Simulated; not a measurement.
# Pt wire along [110], 8 atoms a period: bands by functional and under strain, part 2 of 4

Wanted: the relaxed geometry and the bands of the Pt wire along [110], 8 atoms a period.

DFT PBE, plane waves, PAW; relaxation of a wire's period (the session's first sound run).

So far. Step 2 (Relaxation of atoms and period): The cell's length comes to 2.634 Å with no moment.

### 3. Bands of the perfect wire

This step: DFT PBE, plane waves, PAW; channels and complex bands of a perfect wire.

At the relaxed period the Bloch states of the perfect wire are found at each energy: those that move forward count the open channels, and those that decay describe how a disturbance dies away inside the wire itself. An energy step of 0.035 eV is under the 0.039 eV that the program asks for its thermal average at 300 K.

The input, input.yaml:

```yaml
crystal:
  lattice:
    - [10.77, 0.0, 0.0]
    - [0.0, 12.414, 0.0]
    - [0.0, 0.0, 2.6335190262]
  atoms:
    - { symbol: Pt, position: [0.299199052, 0.706792577, 0.0] }
    - { symbol: Pt, position: [0.327661298, 0.500017232, 0.0] }
    - { symbol: Pt, position: [0.700800948, 0.706792577, 0.0] }
    - { symbol: Pt, position: [0.672338702, 0.500017232, 0.0] }
    - { symbol: Pt, position: [0.5, 0.368440925, 0.5] }
    - { symbol: Pt, position: [0.5, 0.631593539, 0.5] }
    - { symbol: Pt, position: [0.299199052, 0.293241887, 0.0] }
    - { symbol: Pt, position: [0.700800948, 0.293241887, 0.0] }
kpoints:
  mp_grid: { grid: [1, 1, 31] }
  band_path: { path: ["Γ", Z], npoints: 50 }
scf:
  occupations: { method: fermi_dirac, width: 0.05 }
hamiltonian:
  xc: pbe
output:
  transmission:
    e_range: [-2, 2]
    de: 0.035
    kmesh: [1, 1]
    reduced_basis: true
    leads: [[0, 0]]
  dos: { e_range: [-5, 4] }
  write_potential: true
  write_density: true
  volumetric_format: npy
  elf: true
```

On the command line:

```sh
$ dft run input.yaml --threads 8 --pin off --max-ram 16384MiB --backend cpu --events-out ev --progress --plain --runs-dir out
```

Numbers of over 12 decimals in the logs are rounded to 6 here.

The log of the run:

```text
[...]
Crystal: 8 atoms, lattice volume = 352.098 Å³
Basis set: ecut = 420 eV, 6951 PW (Γ)
Bands: 87, of which v1, the nominal top of the filled ones, is band 72 counted from 1 (71 counted from 0)
Symmetry: 8 space group operations
[...]
k-points: 16 of 31
[...]
SCF iter   1: F=—  HF=-100176.492923 eV  |F-HF|=—  |Δ(HF+E_count)|=         —  Δρ=1.05e-2  dr2=3.85e-1  ethr=1.77e-3  ⟨swp⟩=7.0  Hψ=5392  notcnv=0  defer=30
[...]
SCF iter  11: F=-100176.464104 eV  HF=-100176.464104 eV  |F-HF|=1.48e-8  |Δ(HF+E_count)|=   4.48e-9  Δρ=1.99e-6  dr2=2.05e-8  ethr=6.94e-11  ⟨swp⟩=11.3  Hψ=3866  notcnv=0
SCF 1 converged in 11 iterations: F = -100176.464104 eV  dr2 = 2.05e-8
[...]
NSCF: frozen V_eff on 51 k-points
transmission: 4 of 24 steps passed
transmission: 8 of 24 steps passed
[...]
transmission: 24 of 24 steps passed
WARN: The output density's exchange-correlation potential varies sharply where the density is thin. Do not read a vacuum level from v_tot or v_xc, or from such a field of the output density. On a cell that repeats whose density bears no net charge and no dipole along the vacuum's axis use v_es (v_loc + v_h of the components); under efield.dipole_correction with no amplitude use v_es + v_field, which holds any externa [...]
SCF converged after 11 iterations
Free energy (F): -100176.464104 eV
[...]
Internal energy: -100176.336026 eV  (E = F + TS)
E sigma→0 (E₀):  -100176.400065 eV
Entropy (-TS):   -0.128078 eV (-16.010 meV/atom)
Fermi energy:    4.514738 eV
[...]
--- Band table (eV; the first three rows and the last of 16) ---
  k-point 0: bands = [... 68 lower, 4.1464, 4.2498, 4.3236, 4.4788, 4.5983, 4.7647, 4.8397, 4.9467, ... 11 higher]
  k-point 1: bands = [... 68 lower, 4.1753, 4.2629, 4.4088, 4.4145, 4.5583, 4.7151, 4.7721, 4.9003, ... 11 higher]
  k-point 2: bands = [... 68 lower, 4.2098, 4.2404, 4.2918, 4.4736, 4.5005, 4.6080, 4.6884, 4.7125, ... 11 higher]
  k-point 15: bands = [... 68 lower, 4.6366, 4.8782, 5.4838, 5.4932, 6.3553, 7.1163, 7.8679, 7.8941, ... 11 higher]
--- Transmission ---
  basis      : 1167 plane waves across, 4 finite elements along
  points     : 1, standing for a mesh of 1 x 1
  filling    : by the input's occupations and mesh, since the crystals that have channels conduct as metals do. If one of these is a semiconductor, that mesh has misplaced its level
  energies   : 115 from -2.000000 to 1.990000 eV about the Fermi level, 0.035000 eV apart; the leads are filled to 0.000000 eV, and channels, transmission and decay are at -0.005000 eV
  crystal 0  : Pt8, at the sites [0, 0], period 2.6335 Å: whole cells are its period
    offset         : up to 0.0000 Å between an atom of the period and one for which it stands
    filled         : 3.3 meV over the level at which it is neutral
    channels       : 1.000000e1 a spin
    conductance    : 6.2291e14 S/m² at 300 K; may be off by some 0.1 % by where its bands' edges are placed, 0.7 % from the distance to neutral
```

Wall time 10 min (8 threads of AMD EPYC 7B13 (Zen 3), shared host); peak memory 5.2 GiB.

Numbers from this step:

* energy at zero smearing: -100176.4001 eV
* channels at the energy nearest the Fermi level, one spin: 10
* conductance of the lead as this run defines it: 10.75 G₀
* band gap: 0 eV

Table of open channels of the lead, one spin by energy, zero at the Fermi level:

energy (eV), open channels of the lead, one spin and a bar from the least value:
```
   -2.000       11.0 #############
   -1.895       12.0 #################
   -1.790       13.0 ####################
   -1.685       12.0 #################
   -1.615       13.0 ####################
   -1.510       13.0 ####################
   -1.405       15.0 ###########################
   -1.300       13.0 ####################
   -1.195       11.0 #############
   -1.090       11.0 #############
   -0.985       13.0 ####################
   -0.915       16.0 ##############################
   -0.810       14.0 #######################
   -0.705       10.0 ##########
   -0.600       11.0 #############
   -0.495       12.0 #################
   -0.390       13.0 ####################
   -0.285       12.0 #################
   -0.215       11.0 #############
   -0.110       10.0 ##########
   -0.005       10.0 ##########
    0.100        9.0 #######
    0.205       12.0 #################
    0.310       11.0 #############
    0.415        9.0 #######
    0.485        8.0 ###
    0.590        7.0 
    0.695        8.0 ###
    0.800        8.0 ###
    0.905        9.0 #######
    1.010        7.0 
    1.115        8.0 ###
    1.185        8.0 ###
    1.290        8.0 ###
    1.395        8.0 ###
    1.500        8.0 ###
    1.605        8.0 ###
    1.710        8.0 ###
    1.815        8.0 ###
    1.885        8.0 ###
```

The slowest values at each energy, most degenerate partners merged, listed up to 1.5 1/Å. The Im kz of the slowest decaying states by energy, zero at the Fermi level:

```csv
energy (eV),decay 1 (Å⁻¹),decay 2 (Å⁻¹),decay 3 (Å⁻¹),decay 4 (Å⁻¹)
-2.0000,0.0137,0.0490,0.0743,0.184
-1.7550,0.0633,0.0819,0.0890,0.106
-1.5100,0.0359,0.0771,0.135,0.156
-1.2650,0.0217,0.101,0.160,0.175
-0.9850,0.0545,0.0576,0.106,0.134
-0.7400,0.0290,0.0467,0.0524,0.0968
-0.4950,0.0333,0.0527,0.0802,0.0894
-0.2500,0.0541,0.0594,0.119,0.131
-0.0050,0.0155,0.0397,0.0450,0.0532
0.2400,0.145,0.170,0.174,0.184
0.4850,0.0741,0.0761,0.120,0.155
0.7650,0.0616,0.122,0.148,0.199
1.0100,0.0492,0.0494,0.0557,0.165
1.2550,0.164,0.167,0.180,0.196
1.5000,0.158,0.195,0.221,0.231
1.7450,0.138,0.187,0.201,0.267
```

The electronic bands at the labelled points (eV, zero at the Fermi level):

```csv
point,band 70,band 71,band 72,band 73,band 74,band 75,band 76,band 77
Γ,-0.26,-0.19,-0.04,0.08,0.25,0.33,0.43,0.51
halfway,-0.64,-0.45,-0.39,-0.39,0.00,0.15,0.50,1.41
Z,0.37,0.98,0.99,1.90,2.86,3.13,3.73,3.83
```

Electrostatic potential energy in the ca plane at fractional y = 0.293, with atoms of Pt within 0.2 Å of it. With pseudopotentials it is smooth inside the atoms' cores, unlike the true potential.

Ten even steps from '0' (-72 eV) to '9' (10 eV), each cell a mean:
```
99999999999999
99999999999999
99999999999999
99999999999999
88899999999988
33467899987643
00025789875200
00025789875200
34568899988654
88899999999988
99999888889999
99998877788999
99998887888999
99999999999999
77789999999877
11246899986421
00014789874100
01136899986311
56678999998766
99999999999999
99999999999999
99999999999999
99999999999999
99999999999999
```
Columns run along c (2.6 Å; values clipped at the 3rd and 97th percentile), rows up along a (10.8 Å). Atoms in or near the plane, at fractional coordinates: Pt at (0.00, 0.30), Pt at (0.00, 0.70).

Valence density in the ca plane at fractional y = 0.293, with atoms of Pt within 0.2 Å of it. It is the smooth field of the valence electrons, not physical close to the nuclei.

Values in e/Å³, 24 rows by 14 columns, each cell a mean:
```
 0  0  0  0  0  0  0  0  0  0  0  0  0  0
 0  0  0  0  0  0  0  0  0  0  0  0  0  0
 0  0  0  0  0  0  0  0  0  0  0  0  0  0
 0  0  0  0  0  0  0  0  0  0  0  0  0  0
 1  1  0  0  0  0  0  0  0  0  0  0  0  1
 4  4  3  2  1  0  0  0  0  0  1  2  3  4
11 10  8  5  2  1  1  0  1  1  2  5  8 10
10 10  7  5  2  1  1  0  1  1  2  5  7 10
 4  3  2  1  1  0  0  0  0  0  1  1  2  3
 1  1  0  0  0  0  0  0  0  0  0  0  0  1
 0  0  0  0  0  0  1  1  1  0  0  0  0  0
 0  0  0  0  1  1  1  1  1  1  1  0  0  0
 0  0  0  0  0  1  1  1  1  1  0  0  0  0
 0  0  0  0  0  0  0  0  0  0  0  0  0  0
 1  1  1  1  0  0  0  0  0  0  0  1  1  1
 7  6  5  3  1  1  0  0  0  1  1  3  5  6
11 11  8  5  2  1  1  0  1  1  2  5  8 11
 8  7  6  3  2  1  0  0  0  1  2  3  6  7
 2  2  1  1  0  0  0  0  0  0  0  1  1  2
 0  0  0  0  0  0  0  0  0  0  0  0  0  0
 0  0  0  0  0  0  0  0  0  0  0  0  0  0
 0  0  0  0  0  0  0  0  0  0  0  0  0  0
 0  0  0  0  0  0  0  0  0  0  0  0  0  0
 0  0  0  0  0  0  0  0  0  0  0  0  0  0
```
Columns run along c (2.6 Å), rows up along a (10.8 Å). Atoms in or near the plane, at fractional coordinates: Pt at (0.00, 0.30), Pt at (0.00, 0.70).

ELF in the ca plane at fractional y = 0.293, with atoms of Pt within 0.2 Å of it. It is the smooth field of the valence electrons, not physical close to the nuclei.

Ten even steps from '_' (0.00) to '@' (0.68), each cell a mean:
```
____________________________
____________________________
............................
::::::::::::::::::::::::::::
======--------==--------====
%%%%##**==============**##%%
@@@@@@%%**==========**%%@@@@
@@@@@@%%**==--==--==**%%@@@@
####**++==----------==++**##
============------==========
----------==========--------
------====++******++====----
--------==++++++++++==------
----------------------------
++++++====----------====++++
@@@@%%##++----==----++##%%@@
@@@@@@%%**==========**%%@@@@
@@@@%%##++==========++##%%@@
****++==================++**
----------------------------
............................
____________________________
____________________________
____________________________
```
Columns run along c (2.6 Å), rows up along a (10.8 Å). Atoms in or near the plane, at fractional coordinates: Pt at (0.00, 0.30), Pt at (0.00, 0.70).

By hand: the program gives 6.2291 × 10^14 S/m² over the cell's cross-section of 133.70 Å² = 1.337 × 10^-18 m², so one cell conducts 8.328 × 10^-4 S. Divided by G0 = 2e²/h = 7.748 × 10^-5 S this is 10.7 G0, a resistance of 1.20 kΩ.

At the computed energy nearest the Fermi level there are 10 channels a spin, and the thermal average gives 10.7 G₀.

### 4. Levels at the same atoms, level LDA, cutoff 420 eV

This step: DFT LDA, plane waves, PAW; bands of a perfect wire at the PBE geometry.

The atoms stay at the PBE geometry and the functional changes. At fixed atoms LDA and the gradient-corrected functionals usually give like bands; this run checks that. Against the first PBE run of this kind, the mesh along the wire has 23 points against 31.

input.yaml, the sections that differ from step 3:

```yaml
kpoints:
  mp_grid: { grid: [1, 1, 23] }
  band_path: { path: ["Γ", Z], npoints: 50 }
hamiltonian:
  xc: lda
# crystal, scf: as in step 3
# output: removed
```

The log of the run:

```text
[...]
Crystal: 8 atoms, lattice volume = 352.098 Å³
Basis set: ecut = 420 eV, 6951 PW (Γ)
Bands: 87, of which v1, the nominal top of the filled ones, is band 72 counted from 1 (71 counted from 0)
Symmetry: 8 space group operations
[...]
k-points: 12 of 23
[...]
SCF iter   1: F=—  HF=-97949.657863 eV  |F-HF|=—  |Δ(HF+E_count)|=         —  Δρ=1.20e-2  dr2=5.07e-1  ethr=1.77e-3  ⟨swp⟩=7.1  Hψ=4075  notcnv=0  defer=25
[...]
SCF iter  10: F=-97949.592557 eV  HF=-97949.592557 eV  |F-HF|=2.76e-8  |Δ(HF+E_count)|=   3.02e-8  Δρ=3.64e-6  dr2=7.81e-8  ethr=6.94e-11  ⟨swp⟩=10.3  Hψ=3454  notcnv=0
SCF 1 converged in 10 iterations: F = -97949.592557 eV  dr2 = 7.81e-8
[...]
SCF converged after 10 iterations
Free energy (F): -97949.592557 eV
[...]
Internal energy: -97949.462970 eV  (E = F + TS)
E sigma→0 (E₀):  -97949.527763 eV
Entropy (-TS):   -0.129587 eV (-16.198 meV/atom)
Fermi energy:    4.142690 eV
[...]
--- Band table (eV; the first three rows and the last of 12) ---
  k-point 0: bands = [... 68 lower, 3.7712, 3.8975, 3.9483, 4.1276, 4.2453, 4.4107, 4.4872, 4.5824, ... 11 higher]
  k-point 1: bands = [... 68 lower, 3.8183, 3.9154, 4.0105, 4.0837, 4.1738, 4.3277, 4.3782, 4.4649, ... 11 higher]
  k-point 2: bands = [... 68 lower, 3.7359, 3.7990, 3.9147, 4.0633, 4.0896, 4.1652, 4.1972, 4.3687, ... 11 higher]
  k-point 11: bands = [... 68 lower, 4.2625, 4.4979, 5.0796, 5.0883, 5.9191, 6.6091, 7.3229, 7.6189, ... 11 higher]
```

Wall time 7.6 s (8 threads); peak memory 1.7 GiB.

Numbers from this step:

```
energy at zero smearing : -97949.5278 eV
```

Electronic bands along the path, in eV, zero at the Fermi level:

```csv
point,band 70,band 71,band 72,band 73,band 74,band 75,band 76,band 77
Γ,-0.25,-0.19,-0.01,0.10,0.27,0.34,0.44,0.52
halfway,-0.62,-0.43,-0.39,-0.37,-0.01,0.14,0.48,1.40
Z,0.37,0.97,0.97,1.88,2.85,3.11,3.71,3.80
```

Bands cross the Fermi level, as under PBE at the relaxed period.

### 5. Levels at the same atoms, level PBEsol, cutoff 420 eV

This step: DFT PBEsol, plane waves, PAW; bands of a perfect wire at the PBE geometry.

The atoms stay at the PBE geometry and the functional changes. At fixed atoms LDA and the gradient-corrected functionals usually give like bands; this run checks that. Against the first PBE run of this kind, the mesh along the wire has 23 points against 31.

Changes to input.yaml since step 4:

```diff
@@ -20,2 +20,2 @@
 hamiltonian:
-  xc: lda
+  xc: pbesol
```

The log of the run:

```text
[...]
Crystal: 8 atoms, lattice volume = 352.098 Å³
Basis set: ecut = 420 eV, 6951 PW (Γ)
Bands: 87, of which v1, the nominal top of the filled ones, is band 72 counted from 1 (71 counted from 0)
Symmetry: 8 space group operations
[...]
k-points: 12 of 23
[...]
--- Band table (eV; the first three rows and the last of 12) ---
  k-point 0: bands = [... 68 lower, 4.0152, 4.1337, 4.2027, 4.3646, 4.4825, 4.6495, 4.7254, 4.8265, ... 11 higher]
  k-point 1: bands = [... 68 lower, 4.0627, 4.1536, 4.2485, 4.3362, 4.4116, 4.5660, 4.6189, 4.7099, ... 11 higher]
  k-point 2: bands = [... 68 lower, 3.9748, 4.0416, 4.1563, 4.3030, 4.3315, 4.4026, 4.4407, 4.6130, ... 11 higher]
  k-point 11: bands = [... 68 lower, 4.5067, 4.7471, 5.3362, 5.3453, 6.1339, 6.8472, 7.5643, 7.8543, ... 11 higher]
[key lines of the parts left out:]
SCF converged after 11 iterations
Free energy (F): -99061.159764 eV
Fermi energy:    4.386799 eV
```

Run time: 7.7 s. Hardware: 8 threads; peak memory 1.7 GiB.

Bands cross the Fermi level, as under PBE at the relaxed period.

### 6. Another level of theory, level r2SCAN, cutoff 500 eV

This step: DFT r2SCAN, plane waves, PAW; bands of a perfect wire at the PBE geometry.

The atoms stay at the PBE geometry and the functional changes. r2SCAN also reads the kinetic-energy density; it often gives larger moments and wider gaps than PBE, at a higher cost. Against the first PBE run of this kind, the cutoff is 500 eV against 420 and the mesh along the wire has 23 points against 31.

Changes to input.yaml since step 5:

```diff
@@ -20,2 +20,2 @@
 hamiltonian:
-  xc: pbesol
+  xc: r2scan
```

The log of the run:

```text
[...]
Crystal: 8 atoms, lattice volume = 352.098 Å³
Basis set: ecut = 500 eV, 8979 PW (Γ), exchange–correlation on 320×384×80 points (64 copies of the dense FFT grid, shifted against one another)
Bands: 87, of which v1, the nominal top of the filled ones, is band 72 counted from 1 (71 counted from 0)
Symmetry: 8 space group operations
[...]
k-points: 12 of 23
[...]
--- Band table (eV; the first three rows and the last of 12) ---
  k-point 0: bands = [... 68 lower, 4.0492, 4.0913, 4.2728, 4.3306, 4.4391, 4.6207, 4.7126, 4.8522, ... 11 higher]
  k-point 1: bands = [... 68 lower, 4.0899, 4.1333, 4.2194, 4.3738, 4.4011, 4.5332, 4.6162, 4.7421, ... 11 higher]
  k-point 2: bands = [... 68 lower, 3.9453, 4.0333, 4.1653, 4.2974, 4.3276, 4.3618, 4.4599, 4.6420, ... 11 higher]
  k-point 11: bands = [... 68 lower, 4.5311, 4.8000, 5.4647, 5.4822, 6.3917, 7.0455, 7.8076, 8.1297, ... 11 higher]
[key lines of the parts left out:]
SCF converged after 11 iterations
Free energy (F): -100285.799033 eV
Fermi energy:    4.404269 eV
```

The job ended after 13 s (8 threads; peak memory 2.5 GiB; 1.7 min of CPU time).

The electronic bands at the labelled points (eV, zero at the Fermi level):

```csv
point,band 70,band 71,band 72,band 73,band 74,band 75,band 76,band 77
Γ,-0.31,-0.13,-0.07,0.03,0.22,0.31,0.45,0.53
halfway,-0.71,-0.51,-0.44,-0.39,0.01,0.17,0.55,1.56
Z,0.41,1.09,1.10,2.09,3.03,3.36,3.94,4.08
```

Bands cross the Fermi level, as under PBE at the relaxed period.

(Part 2 of 4 ends here.)

[Logs are printed without paths, hosts, clocks, repeated set-up lines and the standing remarks that a program may print on its own settings, such as how far it seeks lower states.]

[Hosts, paths, dates, database ids (printed as entryN), source tags and the programs' standing remarks are cut or masked in the printed files.]
